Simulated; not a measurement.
# Transmission past a defect: (2,2) SiC nanotube, vacancy of one C, part 3 of 5

Wanted: the relaxed defect and the transmission past it, beside the channels of the perfect wire.

DFT PBE, plane waves, PAW; relaxation of a wire's period (the session's first sound run).

So far. Step 2 (Relaxation of atoms and period): The cell's length comes to 3.160 Å with spin left out. Step 3 (The wire at its relaxed period): At the computed energy nearest the Fermi level there are 0 channels a spin, and the thermal average gives 8.4e-13 G₀; the gap is 1.51 eV.

**4. Relaxation of the scattering region**

This step: DFT PBE, plane waves, PAW; relaxation of a junction in a wire, ends held.

System of this step: (2,2) SiC nanotube, vacancy of one C. The cell holds 71 atoms: 36 Si and 35 C. Cell: a = 10.219 Å, b = 10.219 Å, c = 28.438 Å, α = 90.0°, β = 90.0°, γ = 90.0°. Regions: held atoms, 48 atoms (24 Si and 24 C); free atoms, 23 atoms (12 Si and 11 C). Vacuum lies along a and b. The structure's axis is c.

23 atoms at the defect are free to relax, while 48 stay where the perfect wire has them, so that the ends still repeat as a lead. The cutoff is set under the files' recommended one to save time.

Input file input.yaml:

```yaml
crystal:
  lattice:
    - [10.219, 0.0, 0.0]
    - [0.0, 10.219, 0.0]
    - [0.0, 0.0, 28.4377186881]
  atoms:
    - { symbol: Si, position: [0.347179671, 0.460975249, 0.0] }
    - { symbol: C, position: [0.456784494, 0.321536006, 0.0] }
    - { symbol: C, position: [0.543181078, 0.678429566, 0.0] }
    - { symbol: Si, position: [0.6527859, 0.538990323, 0.0] }
    - { symbol: C, position: [0.321536006, 0.543181078, 0.055555556] }
    - { symbol: Si, position: [0.460975249, 0.6527859, 0.055555556] }
    - { symbol: Si, position: [0.538990323, 0.347179671, 0.055555556] }
    - { symbol: C, position: [0.678429566, 0.456784494, 0.055555556] }
    - { symbol: Si, position: [0.347179671, 0.460975249, 0.111111111] }
    - { symbol: C, position: [0.456784494, 0.321536006, 0.111111111] }
    - { symbol: C, position: [0.543181078, 0.678429566, 0.111111111] }
    - { symbol: Si, position: [0.6527859, 0.538990323, 0.111111111] }
    - { symbol: C, position: [0.321536006, 0.543181078, 0.166666667] }
    - { symbol: Si, position: [0.460975249, 0.6527859, 0.166666667] }
    - { symbol: Si, position: [0.538990323, 0.347179671, 0.166666667] }
    - { symbol: C, position: [0.678429566, 0.456784494, 0.166666667] }
    - { symbol: Si, position: [0.347179671, 0.460975249, 0.222222222] }
    - { symbol: C, position: [0.456784494, 0.321536006, 0.222222222] }
    - { symbol: C, position: [0.543181078, 0.678429566, 0.222222222] }
    - { symbol: Si, position: [0.6527859, 0.538990323, 0.222222222] }
    - { symbol: C, position: [0.321536006, 0.543181078, 0.277777778] }
    - { symbol: Si, position: [0.460975249, 0.6527859, 0.277777778] }
    - { symbol: Si, position: [0.538990323, 0.347179671, 0.277777778] }
    - { symbol: C, position: [0.678429566, 0.456784494, 0.277777778] }
    - { symbol: Si, position: [0.347179671, 0.460975249, 0.333333333] }
    - { symbol: C, position: [0.456784494, 0.321536006, 0.333333333] }
    - { symbol: C, position: [0.543181078, 0.678429566, 0.333333333] }
    - { symbol: Si, position: [0.6527859, 0.538990323, 0.333333333] }
    - { symbol: C, position: [0.321536006, 0.543181078, 0.388888889] }
    - { symbol: Si, position: [0.460975249, 0.6527859, 0.388888889] }
    - { symbol: Si, position: [0.538990323, 0.347179671, 0.388888889] }
    - { symbol: C, position: [0.678429566, 0.456784494, 0.388888889] }
    - { symbol: Si, position: [0.347179671, 0.460975249, 0.444444444] }
    - { symbol: C, position: [0.456784494, 0.321536006, 0.444444444] }
    - { symbol: Si, position: [0.655721608, 0.54388317, 0.444444444], spin: 0.6 }
    - { symbol: C, position: [0.321536006, 0.543181078, 0.5] }
    - { symbol: Si, position: [0.460975249, 0.6527859, 0.5] }
    - { symbol: Si, position: [0.538990323, 0.347179671, 0.5] }
    - { symbol: C, position: [0.678429566, 0.456784494, 0.5] }
    - { symbol: Si, position: [0.347179671, 0.460975249, 0.555555556] }
    - { symbol: C, position: [0.456784494, 0.321536006, 0.555555556] }
    - { symbol: C, position: [0.543181078, 0.678429566, 0.555555556] }
    - { symbol: Si, position: [0.6527859, 0.538990323, 0.555555556] }
    - { symbol: C, position: [0.321536006, 0.543181078, 0.611111111] }
    - { symbol: Si, position: [0.460975249, 0.6527859, 0.611111111] }
    - { symbol: Si, position: [0.538990323, 0.347179671, 0.611111111] }
    - { symbol: C, position: [0.678429566, 0.456784494, 0.611111111] }
    - { symbol: Si, position: [0.347179671, 0.460975249, 0.666666667] }
    - { symbol: C, position: [0.456784494, 0.321536006, 0.666666667] }
    - { symbol: C, position: [0.543181078, 0.678429566, 0.666666667] }
    - { symbol: Si, position: [0.6527859, 0.538990323, 0.666666667] }
    - { symbol: C, position: [0.321536006, 0.543181078, 0.722222222] }
    - { symbol: Si, position: [0.460975249, 0.6527859, 0.722222222] }
    - { symbol: Si, position: [0.538990323, 0.347179671, 0.722222222] }
    - { symbol: C, position: [0.678429566, 0.456784494, 0.722222222] }
    - { symbol: Si, position: [0.347179671, 0.460975249, 0.777777778] }
    - { symbol: C, position: [0.456784494, 0.321536006, 0.777777778] }
    - { symbol: C, position: [0.543181078, 0.678429566, 0.777777778] }
    - { symbol: Si, position: [0.6527859, 0.538990323, 0.777777778] }
    - { symbol: C, position: [0.321536006, 0.543181078, 0.833333333] }
    - { symbol: Si, position: [0.460975249, 0.6527859, 0.833333333] }
    - { symbol: Si, position: [0.538990323, 0.347179671, 0.833333333] }
    - { symbol: C, position: [0.678429566, 0.456784494, 0.833333333] }
    - { symbol: Si, position: [0.347179671, 0.460975249, 0.888888889] }
    - { symbol: C, position: [0.456784494, 0.321536006, 0.888888889] }
    - { symbol: C, position: [0.543181078, 0.678429566, 0.888888889] }
    - { symbol: Si, position: [0.6527859, 0.538990323, 0.888888889] }
    - { symbol: C, position: [0.321536006, 0.543181078, 0.944444444] }
    - { symbol: Si, position: [0.460975249, 0.6527859, 0.944444444] }
    - { symbol: Si, position: [0.538990323, 0.347179671, 0.944444444] }
    - { symbol: C, position: [0.678429566, 0.456784494, 0.944444444] }
magnetization:
  spin_polarized: true
kpoints:
  mp_grid: { grid: [1, 1, 1] }
scf:
  occupations: { method: fermi_dirac, width: 0.1 }
hamiltonian:
  xc: pbe
relax:
  constraints:
    - { sites: [0, 1, 2, 3, 4, 5, 6, 7, 8, 9, 10, 11, 12, 13, 14, 15, 16, 17, 18, 19, 20, 21, 22, 23, 47, 48, 49, 50, 51, 52, 53, 54, 55, 56, 57, 58, 59, 60, 61, 62, 63, 64, 65, 66, 67, 68, 69, 70] }
  f_tol: 0.06
  max_steps: 35
basis:
  ecutwfc: "350 eV"
```

The run is started by

```
$ dft run input.yaml --threads 4 --pin off --max-ram 16384MiB --backend cpu --events-out ev --progress --plain --runs-dir out
```

Numbers of over 12 decimals in the logs are rounded to 6 here.

Log:

```text
[...]
Warning: crystal.symmetry: narrowed to the stabiliser of the relax constraints — unitary ops 2 → 1; lowered at sites 20, 21, 22, 23, 43, 44, 45, 46 (the operations that carried what is held of a site onto what its image site leaves free; the constrained walk keeps no symmetry that its constraints do not admit)
[...]
Crystal: 71 atoms, lattice volume = 2969.693 Å³
Basis set: ecut = 350 eV, 44143 PW (Γ), exchange–correlation on 128×128×360 points (8 copies of the dense FFT grid, shifted against one another)
Bands: 214, of which v1, the nominal top of the filled ones, is band 142 counted from 1 (141 counted from 0)
Symmetry: 1 space group operations
k-points: 1
[...]
Starting moments: Σ|m| = 0.6 μB on 1 of 71 sites
[...]
SCF iter   1: F=—  HF=-31704.448837 eV  |F-HF|=—  |Δ(HF+E_count)|=         —  Δρ=4.11e-2 (↑4.11e-2 ↓4.11e-2)  dr2=3.02e2  dr2_m=1.75e-2  M=0.417 μB ∫|m|=0.442 μB  β_m=0.30  ethr=3.10e-3  ⟨swp⟩=9.0  Hψ=2713  notcnv=0  defer=20
[...]
spin=Collinear: LDOS preconditioning applied to the charge; magnetization (m = ρ↑ − ρ↓) channel mixes plain (no charge-response kernel on spin).
SCF iter   2: F=—  HF=-31627.239116 eV  |F-HF|=—  |Δ(HF+E_count)|=    7.72e1  Δρ=1.64e-2 (↑1.64e-2 ↓1.63e-2)  dr2=4.67e1  dr2_m=1.04e-2  M=0.505 μB ∫|m|=0.532 μB  β_m=0.30  ethr=3.10e-3  ⟨swp⟩=6.0  Hψ=1266  notcnv=0  defer=54
[...]
SCF iter  12: F=—  HF=-31615.094611 eV  |F-HF|=—  |Δ(HF+E_count)|=   3.90e-3  Δρ=2.20e-4 (↑2.20e-4 ↓1.68e-4)  dr2=3.21e-3  dr2_m=6.71e-4  M=1.579 μB ∫|m|=1.687 μB  β_m=0.30  ethr=1.13e-6  ⟨swp⟩=2.5  Hψ=626  notcnv=0  defer=52
[...]
spin-set hold released at iteration 12 (site moments contracting): the magnetisation degrees of freedom join the quasi-Newton model from the next iteration; the mixer history was flushed
SCF iter  13: F=—  HF=-31615.094766 eV  |F-HF|=—  |Δ(HF+E_count)|=   1.55e-4  Δρ=1.86e-4 (↑1.86e-4 ↓1.38e-4)  dr2=1.95e-3  dr2_m=4.94e-4  M=1.593 μB ∫|m|=1.704 μB  β_m=0.65  ethr=1.13e-6  ⟨swp⟩=1.5  Hψ=404  notcnv=0  defer=52
[...]
SCF iter  18: F=-31615.096541 eV  HF=-31615.096541 eV  |F-HF|=1.54e-7  |Δ(HF+E_count)|=   2.06e-6  Δρ=4.43e-6 (↑4.19e-6 ↓4.43e-6)  dr2=1.38e-6  dr2_m=3.43e-7  M=1.693 μB ∫|m|=1.829 μB  ethr=7.40e-9  ⟨swp⟩=3.0  Hψ=936  notcnv=0
SCF 1 converged in 18 iterations: F = -31615.096541 eV  dr2 = 1.38e-6
[...]
relax step   1: F+E_penalty+E_count = -31615.09654067 eV  Δ(F+E_penalty+E_count) = +0.000e0 eV  max|allowed force component| = 6.870e-1 eV/Å  Δτ_max = 0.0000 Å  (18 SCF iters, dr2 threshold 9.00e-5 eV, accepted)
[...]
Starting moments: Σ|m| = 0.6 μB on 1 of 71 sites; this step starts from the density that it was given
[...]
SCF iter  14: F=-31615.242271 eV  HF=-31615.242271 eV  |F-HF|=1.66e-7  |Δ(HF+E_count)|=   5.85e-7  Δρ=1.68e-6 (↑1.68e-6 ↓1.46e-6)  dr2=3.21e-7  dr2_m=3.55e-8  M=0.982 μB ∫|m|=1.081 μB  ethr=2.08e-10  ⟨swp⟩=1.0  Hψ=1093  notcnv=0
SCF 2 converged in 14 iterations: F = -31615.242271 eV  dr2 = 3.21e-7
[...]
relax step   2: F+E_penalty+E_count = -31615.24227108 eV  Δ(F+E_penalty+E_count) = -1.457e-1 eV  max|allowed force component| = 6.547e-1 eV/Å  Δτ_max = 0.0591 Å  (14 SCF iters, dr2 threshold 2.95e-5 eV, accepted)
SCF iter   1: F=—  HF=-31615.598310 eV  |F-HF|=—  |Δ(HF+E_count)|=         —  Δρ=2.20e-3 (↑2.20e-3 ↓2.16e-3)  dr2=8.39e-1  dr2_m=2.77e-2  M=0.171 μB ∫|m|=0.418 μB  β_m=0.30  ethr=2.06e-3  ⟨swp⟩=6.0  Hψ=1078  notcnv=0  defer=58
[...]
spin=Collinear: Resta preconditioning applied to the charge; magnetization (m = ρ↑ − ρ↓) channel mixes plain (no charge-response kernel on spin).
SCF iter   2: F=—  HF=-31615.487088 eV  |F-HF|=—  |Δ(HF+E_count)|=   1.11e-1  Δρ=1.21e-3 (↑1.21e-3 ↓1.12e-3)  dr2=1.27e-1  dr2_m=7.51e-3  M=0.375 μB ∫|m|=0.523 μB  β_m=0.34  ethr=2.95e-4  ⟨swp⟩=2.0  Hψ=648  notcnv=0  defer=58
[...]
SCF iter  16: F=-31615.494357 eV  HF=-31615.494357 eV  |F-HF|=5.43e-8  |Δ(HF+E_count)|=   1.12e-6  Δρ=1.22e-6 (↑1.22e-6 ↓1.22e-6)  dr2=5.72e-8  dr2_m=3.65e-8  M=0.000 μB ∫|m|=0.002 μB  ethr=2.19e-10  ⟨swp⟩=1.0  Hψ=1306  notcnv=0
WARN: the starting moments were not kept: the SCF closed with an absolute magnetisation of 1.9e-3 μB, where they sum to 0.6 μB in size (1 site). That is at most 0.1 of that sum. Measured as dr2_m measures the in/out step, that magnetisation stands 1.6e-7 eV from none, at or under the dr2_threshold of 2.7e-5 eV: it is no larger than a step whose dr2_m would equal this threshold. The system may hold no moment; this SCF [...]
SCF 3 converged in 16 iterations: F = -31615.494357 eV  dr2 = 5.72e-8
[...]
relax step   3: F+E_penalty+E_count = -31615.49435699 eV  Δ(F+E_penalty+E_count) = -2.521e-1 eV  max|allowed force component| = 6.205e-1 eV/Å  Δτ_max = 0.1976 Å  (16 SCF iters, dr2 threshold 2.68e-5 eV, accepted)
[... from here on, the SCF cycles and remarks between the steps are left out ...]
relax step   4: F+E_penalty+E_count = -31615.56444085 eV  Δ(F+E_penalty+E_count) = -7.008e-2 eV  max|allowed force component| = 6.129e-1 eV/Å  Δτ_max = 0.0557 Å  (6 SCF iters, dr2 threshold 1.00e-4 eV, accepted)
relax step   5: F+E_penalty+E_count = -31615.76379676 eV  Δ(F+E_penalty+E_count) = -1.994e-1 eV  max|allowed force component| = 3.878e-1 eV/Å  Δτ_max = 0.1949 Å  (10 SCF iters, dr2 threshold 1.00e-4 eV, accepted)
relax step   6: F+E_penalty+E_count = -31615.83162091 eV  Δ(F+E_penalty+E_count) = -6.782e-2 eV  max|allowed force component| = 2.106e-1 eV/Å  Δτ_max = 0.2000 Å  (10 SCF iters, dr2 threshold 6.02e-5 eV, accepted)
relax step   7: F+E_penalty+E_count = -31615.87868313 eV  Δ(F+E_penalty+E_count) = -4.706e-2 eV  max|allowed force component| = 4.608e-1 eV/Å  Δτ_max = 0.1953 Å  (11 SCF iters, dr2 threshold 1.31e-5 eV, accepted)
relax step   8: F+E_penalty+E_count = -31615.94616307 eV  Δ(F+E_penalty+E_count) = -6.748e-2 eV  max|allowed force component| = 7.497e-1 eV/Å  Δτ_max = 0.1969 Å  (10 SCF iters, dr2 threshold 6.26e-5 eV, accepted)
relax step   9: F+E_penalty+E_count = -31616.11016360 eV  Δ(F+E_penalty+E_count) = -1.640e-1 eV  max|allowed force component| = 1.564e0 eV/Å  Δτ_max = 0.1937 Å  (11 SCF iters, dr2 threshold 1.00e-4 eV, accepted)
relax step  10: F+E_penalty+E_count = -31616.41533855 eV  Δ(F+E_penalty+E_count) = -3.052e-1 eV  max|allowed force component| = 5.120e-1 eV/Å  Δτ_max = 0.1942 Å  (11 SCF iters, dr2 threshold 1.00e-4 eV, accepted)
[...]
atom   1  Si     0.00746706    -0.00075890    -0.00456818
  atom   2  C      0.00099570     0.00721389     0.00305209
  atom   3  C      0.00098708    -0.00826653     0.00288534
  atom   4  Si    -0.00702670     0.00031188    -0.00323783
  atom   5  C      0.00461299     0.00002097     0.00494659
  atom   6  Si    -0.00237683     0.00058023     0.00359586
  atom   7  Si    -0.00176662     0.00576871    -0.00233889
  atom   8  C     -0.00465516    -0.00299988     0.00553605
  atom   9  Si     0.02034640    -0.00020697    -0.01725196
  atom  10  C      0.00509712     0.01885229    -0.01133656
  atom  11  C      0.01354349    -0.00788072    -0.00260637
  atom  12  Si    -0.01444633     0.01217235    -0.01933240
  atom  13  C      0.03842883     0.03666757     0.01386952
  atom  14  Si    -0.06279353     0.01707587    -0.03890030
  atom  15  Si    -0.04591875    -0.03066180     0.04169841
  atom  16  C      0.00529318     0.02361297     0.03559850
  atom  17  Si     0.03348959    -0.06452828    -0.13354300
  atom  18  C      0.05701843     0.14736890    -0.16234470
  atom  19  C      0.07567516    -0.02323272     0.12340446
  atom  20  Si    -0.03771681     0.01962422    -0.06806462
  atom  21  C     -0.13766316     0.15127675    -0.33581442
  atom  22  Si    -0.20044947     0.28463426     0.92438996
  atom  23  Si     0.14082979    -0.54466906    -0.25695688
  atom  24  C      0.08463650    -0.09066810     0.28697939
  atom  25  Si    -0.01068533     0.02487351     0.01423394
  atom  26  C      0.00248543    -0.01472070    -0.02421054
  atom  27  C      0.00595511    -0.00901531    -0.00698667
  atom  28  Si    -0.01045851     0.01524450    -0.01189651
  atom  29  C      0.01843461    -0.00930332     0.00042636
  atom  30  Si     0.00729207    -0.00988625     0.00428091
  atom  31  Si    -0.00912233     0.01507351     0.04274260
  atom  32  C      0.04014977    -0.00898061     0.05432828
  atom  33  Si    -0.00459424    -0.01748273     0.01567995
  atom  34  C      0.00343849    -0.00370150     0.00786397
  atom  35  Si    -0.05775192     0.02591718    -0.00202256
  atom  36  C      0.00390657     0.00653872    -0.00808446
  atom  37  Si     0.00392430    -0.01001619    -0.00124821
  atom  38  Si    -0.00284767     0.00095495    -0.04991766
  atom  39  C      0.03105714    -0.00907185    -0.04992628
  atom  40  Si    -0.01676575     0.02099272    -0.02076638
[...]
atom  60  C      0.00492782     0.00104908     0.00571173
  atom  61  Si    -0.00314367    -0.00610253    -0.00424750
  atom  62  Si    -0.00465733     0.00569952    -0.00462609
  atom  63  C     -0.00283572    -0.00150218     0.00256125
  atom  64  Si     0.00687714     0.00019578    -0.00204646
  atom  65  C      0.00134636     0.00702651     0.00474714
  atom  66  C      0.00076614    -0.00691098     0.00137328
  atom  67  Si    -0.00597203    -0.00045037    -0.00376228
  atom  68  C      0.00764165     0.00019684     0.00329666
  atom  69  Si    -0.00278389    -0.00684205    -0.00199878
  atom  70  Si     0.00005336     0.00647120    -0.00342442
  atom  71  C     -0.00701839    -0.00059029     0.00322821
  max |Σ_I F_I| component: 4.85e-5 eV/Å
--- Relaxed structure (17 steps of the walk, 15 accepted, 0 SCFs on fresh bases) ---
  F+E_penalty+E_count = -31616.69154322 eV   max|allowed force component| = 5.775e-2 eV/Å
  atoms:
    - { symbol: Si, position: [0.347179671, 0.460975, -4.92957550757602e-11] }
    - { symbol: C, position: [0.456784494, 0.321536006, -4.92957550757602e-11] }
    - { symbol: C, position: [0.543181078, 0.678430, -4.92957550757602e-11] }
    - { symbol: Si, position: [0.652786, 0.538990323, -4.92957550757602e-11] }
    - { symbol: C, position: [0.321536006, 0.543181078, 0.055556] }
    - { symbol: Si, position: [0.460975, 0.652786, 0.055556] }
    - { symbol: Si, position: [0.538990323, 0.347179671, 0.055556] }
    - { symbol: C, position: [0.678430, 0.456784494, 0.055556] }
    - { symbol: Si, position: [0.347179671, 0.460975, 0.111111] }
    - { symbol: C, position: [0.456784494, 0.321536006, 0.111111] }
    - { symbol: C, position: [0.543181078, 0.678430, 0.111111] }
    - { symbol: Si, position: [0.652786, 0.538990323, 0.111111] }
    - { symbol: C, position: [0.321536006, 0.543181078, 0.166667] }
    - { symbol: Si, position: [0.460975, 0.652786, 0.166667] }
    - { symbol: Si, position: [0.538990323, 0.347179671, 0.166667] }
    - { symbol: C, position: [0.678430, 0.456784494, 0.166667] }
    - { symbol: Si, position: [0.347179671, 0.460975, 0.222222] }
    - { symbol: C, position: [0.456784494, 0.321536006, 0.222222] }
    - { symbol: C, position: [0.543181078, 0.678430, 0.222222] }
    - { symbol: Si, position: [0.652786, 0.538990323, 0.222222] }
    - { symbol: C, position: [0.321536006, 0.543181078, 0.277778] }
    - { symbol: Si, position: [0.460975, 0.652786, 0.277778] }
    - { symbol: Si, position: [0.538990323, 0.347179671, 0.277778] }
    - { symbol: C, position: [0.678430, 0.456784494, 0.277778] }
    - { symbol: Si, position: [0.345223, 0.450558, 0.330445] }
    - { symbol: C, position: [0.454293, 0.311336, 0.330806] }
    - { symbol: C, position: [0.536603, 0.674541, 0.335702] }
    - { symbol: Si, position: [0.650583, 0.540939, 0.333000] }
    - { symbol: C, position: [0.344529, 0.505519, 0.390638] }
    - { symbol: Si, position: [0.492767, 0.617689, 0.397092] }
    - { symbol: Si, position: [0.499594, 0.354127, 0.390566] }
    - { symbol: C, position: [0.636156, 0.481424, 0.394635] }
    - { symbol: Si, position: [0.322018, 0.417070, 0.444577] }
    - { symbol: C, position: [0.441397, 0.282559, 0.444574] }
    - { symbol: Si, position: [0.758168, 0.479689, 0.444610] }
    - { symbol: C, position: [0.347482, 0.502266, 0.499136] }
    - { symbol: Si, position: [0.494251, 0.616864, 0.491639] }
    - { symbol: Si, position: [0.497646, 0.354704, 0.498957] }
    - { symbol: C, position: [0.636210, 0.480524, 0.494531] }
    - { symbol: Si, position: [0.346462, 0.451197, 0.560000] }
    - { symbol: C, position: [0.455281, 0.311155, 0.559069] }
    - { symbol: C, position: [0.538105, 0.674396, 0.552901] }
    - { symbol: Si, position: [0.649814, 0.538263, 0.556372] }
    - { symbol: C, position: [0.318826, 0.546883, 0.611948] }
    - { symbol: Si, position: [0.458603, 0.656962, 0.609895] }
    - { symbol: Si, position: [0.544208, 0.338899, 0.611951] }
    - { symbol: C, position: [0.680380, 0.453628, 0.611186] }
    - { symbol: Si, position: [0.347179671, 0.460975, 0.666667] }
    - { symbol: C, position: [0.456784494, 0.321536006, 0.666667] }
    - { symbol: C, position: [0.543181078, 0.678430, 0.666667] }
    - { symbol: Si, position: [0.652786, 0.538990323, 0.666667] }
    - { symbol: C, position: [0.321536006, 0.543181078, 0.722222] }
    - { symbol: Si, position: [0.460975, 0.652786, 0.722222] }
    - { symbol: Si, position: [0.538990323, 0.347179671, 0.722222] }
    - { symbol: C, position: [0.678430, 0.456784494, 0.722222] }
    - { symbol: Si, position: [0.347179671, 0.460975, 0.777778] }
    - { symbol: C, position: [0.456784494, 0.321536006, 0.777778] }
    - { symbol: C, position: [0.543181078, 0.678430, 0.777778] }
    - { symbol: Si, position: [0.652786, 0.538990323, 0.777778] }
    - { symbol: C, position: [0.321536006, 0.543181078, 0.833333] }
    - { symbol: Si, position: [0.460975, 0.652786, 0.833333] }
    - { symbol: Si, position: [0.538990323, 0.347179671, 0.833333] }
    - { symbol: C, position: [0.678430, 0.456784494, 0.833333] }
    - { symbol: Si, position: [0.347179671, 0.460975, 0.888889] }
    - { symbol: C, position: [0.456784494, 0.321536006, 0.888889] }
    - { symbol: C, position: [0.543181078, 0.678430, 0.888889] }
    - { symbol: Si, position: [0.652786, 0.538990323, 0.888889] }
    - { symbol: C, position: [0.321536006, 0.543181078, 0.944444] }
    - { symbol: Si, position: [0.460975, 0.652786, 0.944444] }
    - { symbol: Si, position: [0.538990323, 0.347179671, 0.944444] }
    - { symbol: C, position: [0.678430, 0.456784494, 0.944444] }
[key lines of the parts left out:]
SCF converged after 12 iterations
Magnetization: -0.0000 μB (142.0000 up, 142.0000 down)
Free energy (F): -31616.691543 eV
Fermi energy:    -0.768440 eV
```

Elapsed: 8.8 min, on 4 threads of Arm Neoverse V1, shared host; peak memory 2.9 GiB.

Step by step:

| step | energy less that of the first step (eV) | largest force component (eV/Å) |
| --- | --- | --- |
| 1 | 0.0000 | 0.6870 |
| 2 | -0.1457 | 0.6547 |
| 3 | -0.3978 | 0.6205 |
| 4 | -0.4679 | 0.6129 |
| 5 | -0.6673 | 0.3878 |
| 6 | -0.7351 | 0.2106 |
| 7 | -0.7821 | 0.4608 |
| 8 | -0.8496 | 0.7497 |
| 9 | -1.0136 | 1.5641 |
| 10 | -1.3188 | 0.5120 |
| 11 | -1.4697 | 0.3775 |
| 12 | -1.5622 | 0.3224 |
| 13 | -1.5808 | 0.2347 |
| 14 | -1.5433 | 0.5793 |
| 15 | -1.5937 | 0.1055 |
| 16 | -1.5925 | 0.2088 |
| 17 | -1.5950 | 0.0578 |

Relaxation steps 14, 16 were tried and not accepted.

The atoms that moved most (Å):

| atom | dx | dy | dz | length |
| --- | --- | --- | --- | --- |
| Si35 | 1.047 | -0.656 | 0.005 | 1.235 |
| Si37 | 0.340 | -0.367 | -0.238 | 0.554 |
| Si30 | 0.325 | -0.359 | 0.233 | 0.537 |
| C32 | -0.432 | 0.252 | 0.163 | 0.526 |
| C39 | -0.431 | 0.243 | -0.156 | 0.519 |
| Si33 | -0.257 | -0.449 | 0.004 | 0.517 |
| C36 | 0.265 | -0.418 | -0.025 | 0.496 |
| C29 | 0.235 | -0.385 | 0.050 | 0.454 |

Numbers from this step:

- energy at zero smearing: -31616.6865 eV

The largest force component on a free atom ends at 0.058 eV/Å, under the limit of 0.06.  8 atoms of the wire itself, hydrogen apart, moved by over 0.45 Å, up to 1.24 Å.

(Part 3 of 5 ends here.)

[Logs are printed without paths, hosts, clocks, repeated set-up lines and the standing remarks that a program may print on its own settings, such as how far it seeks lower states.]

[Hosts, paths, dates, database ids (printed as entryN), source tags and the programs' standing remarks are cut or masked in the printed files.]
